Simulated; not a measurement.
# Quasiparticle gap of Si2WN4 (MoSi2N4-type monolayer), part 3 of 3

Aim: the quasiparticle gap of Si2WN4 (MoSi2N4-type monolayer), starting from PBE.

PBE, then G0W0 on it, plane waves, PAW. Known limits of the many-body steps: not at the basis limit; coarse mesh for a sheet; no spin-orbit coupling.

So far. Step 3 (Bands along the symmetry lines): The gap is indirect, with the least direct gap 0.30 eV higher. Step 4 (One-shot GW): The gap on the mesh goes from 2.05 eV to 2.94 eV, a correction of +0.90 eV. Between the two edge states, bare exchange in place of the xc potential would open the gap by 5.13 eV, and correlation takes back 4.24 eV.

### 4. One-shot GW (continued)

Level of this step: G0W0 on PBE, plane waves, PAW; PAW set soft_1.

The parts of the quasiparticle energy at the two band edges (eV; QP = start + Σx + Σc − Vxc):

```csv
run,edge,start,Σx,Σc,Vxc,Z,QP
G0W0,valence top,-5.11,-20.52,1.01,-19.40,0.77,-5.23
G0W0,conduction bottom,-3.06,-16.77,-3.23,-20.78,0.78,-2.28
```

### 5. Spin-orbit coupling

Spin-orbit coupling can split or shift the edges; a non-collinear run measures by how much.

This step: DFT, PBE with spin-orbit coupling, plane waves, PAW; PAW set soft_1.

input.yaml

```yaml
crystal:
  lattice:
    - [2.9139583244, 0.0, 0.0]
    - [-1.4569791622, 2.5235619345, 0.0]
    - [0.0, 0.0, 37.2]
  atoms:
    - { symbol: W, position: [0.0, 0.0, 0.5] }
    - { symbol: "N", position: [0.3333333333, 0.6666666667, 0.5337160717] }
    - { symbol: "N", position: [0.3333333333, 0.6666666667, 0.4662839283] }
    - { symbol: Si, position: [0.3333333333, 0.6666666667, 0.5806952339] }
    - { symbol: Si, position: [0.3333333333, 0.6666666667, 0.4193047661] }
    - { symbol: "N", position: [0.6666666667, 0.3333333333, 0.5942480184] }
    - { symbol: "N", position: [0.6666666667, 0.3333333333, 0.4057519816] }
  periodic: [true, true, false]
kpoints:
  mp_grid: { grid: [9, 9, 1] }
  band_path:
    path:
      - [0, 0, 0]
      - [0.5, 0, 0]
      - [0.3333333333333, 0.3333333333333, 0]
      - [0, 0, 0]
    npoints: 10
hamiltonian:
  xc: pbe
  pseudopotentials: { kind: paw_fr, paw: { folder: soft_1 } }
scf:
  occupations: { method: fixed }
  n_extra_bands: 12
magnetization:
  noncollinear: true
  spin_orbit: true
output:
  eigenvalues: true
  forces: true
  stress: true
```

Command:

```console
> dft run input.yaml --threads 3 --pin off --max-ram 92160MiB --backend cuda --events-out ev --progress --plain --runs-dir out --devices 1 --max-vram 13GiB
```

Numbers of over 12 decimals in the logs are rounded to 6 here.

What it wrote:

```text
[...]
GPUs: using 1 of 1 available (devices: 1).
[...]
non-collinear run that drives no moment, with spin-orbit: no starting moment large enough to seed its density (crystal.atoms[].spin), no starting occupations that ask for one, no magnetisation constraint and no magnetic field, so the semilocal B_xc is pinned to zero
[...]
GPU FFT provider: cuFFT
GPU libraries: cuBLAS 13.8.2, cuFFT 12.4.0, cuSOLVER 12.3.4
Crystal: 7 atoms, lattice volume = 273.552 Å³
Basis set: ecut = 420 eV, 5309 PW (Γ), exchange–correlation on 40×40×500 points (8 copies of the dense FFT grid, shifted against one another)
Bands: 54, of which v1, the nominal top of the filled ones, is band 42 counted from 1 (41 counted from 0)
Symmetry: 12 space group operations + 12 with time reversal
[...]
k-points: 12 of 81 (time reversal used)
Projection manifold: j_resolved (fully-relativistic pseudo-atomic orbitals)
[...]
GPU buffer pool allocated for 100000 grid points (all kernels)
[...]
SCF iter   1: F=—  HF=-13232.185834 eV  |F-HF|=—  |Δ(HF+E_count)|=         —  Δρ=9.35e-2  dr2=2.66e1  dr2_m=0.00e0 (ungated)  ethr=3.10e-3  |M|=0.00e0 ∫|m|=0.00e0 μB  |m|>n=0.0e0 m-floor=0.0e0 τ_xc=0.0e0  β_m=0.30  ⟨swp⟩=8.2  Hψ=4640  notcnv=0  defer=90
[...]
spin=Noncollinear: Resta preconditioning applied to the charge; magnetization (m_x, m_y, m_z) channels mix plain (no charge-response kernel on spin).
[...]
site 2: m = (+0.0000, +0.0000, +0.0000) μB, |m| = 0.0000 μB  (R = 0.72 Å)
  site 3: m = (+0.0000, +0.0000, +0.0000) μB, |m| = 0.0000 μB  (R = 0.72 Å)
  site 4: m = (+0.0000, +0.0000, +0.0000) μB, |m| = 0.0000 μB  (R = 0.72 Å)
  site 5: m = (+0.0000, +0.0000, +0.0000) μB, |m| = 0.0000 μB  (R = 0.72 Å)
  site 6: m = (+0.0000, +0.0000, +0.0000) μB, |m| = 0.0000 μB  (R = 0.72 Å)
Free energy (F): -13224.669940 eV
[...]
Internal energy: -13224.669940 eV  (E = F + TS)
E sigma→0 (E₀):  -13224.669940 eV
Fermi energy:    -5.112683 eV
[...]
--- Forces (eV/Å), atoms counted from 1 ---
  atom   1  W      0.00000000     0.00000000     0.00000000
  atom   2  N      0.00000000    -0.00000000    -0.00208209
  atom   3  N      0.00000000    -0.00000000     0.00208209
  atom   4  Si    -0.00000000    -0.00000000    -0.00470526
  atom   5  Si    -0.00000000    -0.00000000     0.00470526
  atom   6  N      0.00000000     0.00000000     0.00342316
  atom   7  N      0.00000000     0.00000000    -0.00342316
  max |Σ_I F_I| component: 2.94e-16 eV/Å
--- 2D stress c σ (N/m, compression-positive) ---
       -0.058276       0.000000       0.000000
       -0.000000      -0.058276       0.000000
        0.000000       0.000000       0.000000
  P = ½ c Tr σ = -0.0583 N/m
--- Band table (eV; the first three rows and the last of 12) ---
  k-point 0: bands = [... 38 lower, -7.7467, -7.7467, -5.1127, -5.1127, -2.4098, -2.4098, -2.0558, -2.0558, ... 8 higher]
  k-point 1: bands = [... 38 lower, -7.5709, -7.5709, -5.3759, -5.3759, -2.5360, -2.5360, -2.1473, -2.1473, ... 8 higher]
  k-point 2: bands = [... 38 lower, -7.6569, -7.6569, -6.1363, -6.1363, -2.3744, -2.3744, -2.0342, -2.0342, ... 8 higher]
  k-point 11: bands = [... 38 lower, -7.6496, -7.5590, -5.6113, -5.2080, -3.0805, -3.0705, -0.8166, -0.2050, ... 8 higher]
  ° read free of the cell's end (the report's vacuum.weakly_bound_levels)
[key lines of the parts left out:]
SCF converged after 10 iterations
Magnetization: |M| = 0.0000 μB,  M = (+0.0000, +0.0000, +0.0000) μB
```

Run time: 6.5 s. Hardware: 1 × NVIDIA H100 80GB HBM3 (shared by 6 runs) with 3 threads of AMD EPYC 7R13 (Zen 3), shared host; peak memory 1.3 GiB; 11 s of CPU time.

Numbers from this step:

```
filled bands                    : 42
gap                             : 2.032 eV
valence top at                  : Γ
conduction bottom at            : K
least direct gap                : 2.127 eV
cell height                     : 37.2 Å
thickness between outer atoms   : 7.012 Å
ionisation potential (top face) : 5.113 eV
electron affinity (top face)    : 3.081 eV
```

The gap stands −0.02 eV against PBE.

With spin-orbit coupling the PBE gap goes from 2.049 eV to 2.032 eV, a change of −0.017 eV, read at the same corners and edge points and on the mesh. Added to the G0W0 gap, 2.944 eV, it gives 2.927 eV.

### 6. Outcome

| Property | Result |
| --- | --- |
| PBE gap | 2.05 eV, indirect |
| G0W0 gap on the mesh | 2.94 eV, from k = Γ to k = (0.333, 0.333, 0.000) |
| with the spin-orbit change | 2.93 eV |
| GW settings | 9×9×1 mesh, 403 empty bands, screening to 75 eV, PAW set soft_1 files |
| known limits | not at the basis limit; coarse mesh for a sheet |

The correction moves the gap on the mesh from 2.05 eV to 2.94 eV (+0.90 eV): the valence edge shifts by −0.11 eV and the conduction edge by +0.78 eV on the run's own scale; in a sheet such absolute shifts are far from their band limit. Z is 0.77 and 0.78 at the edges, as usual for well-defined quasiparticles. The GW step took 44 s, about 5.6 times the 7.8 s of the PBE step. Bands and cutoff are finite, so the gap is not at the basis limit. The miss can reach some tenths of an eV and take either sign; the mesh is an error of its own. The mesh in the plane is coarse for a sheet; gap and any exciton binding can still move on denser ones.

[Paths, hosts, dates, memory and timing lines, banners, echoed tables and standing remarks are left out of the program output.]

[Logs are printed without paths, hosts, clocks, repeated set-up lines and the standing remarks that a program may print on its own settings, such as how far it seeks lower states.]

[Runs of the session that timed out or met a known fault of the program may be left out.]

[Cells called generated may have been cut or substituted from an entry of the Crystallography Open Database or the Materials Project.]

[Hosts, paths, dates, database ids (printed as entryN), source tags and the programs' standing remarks are cut or masked in the printed files.]
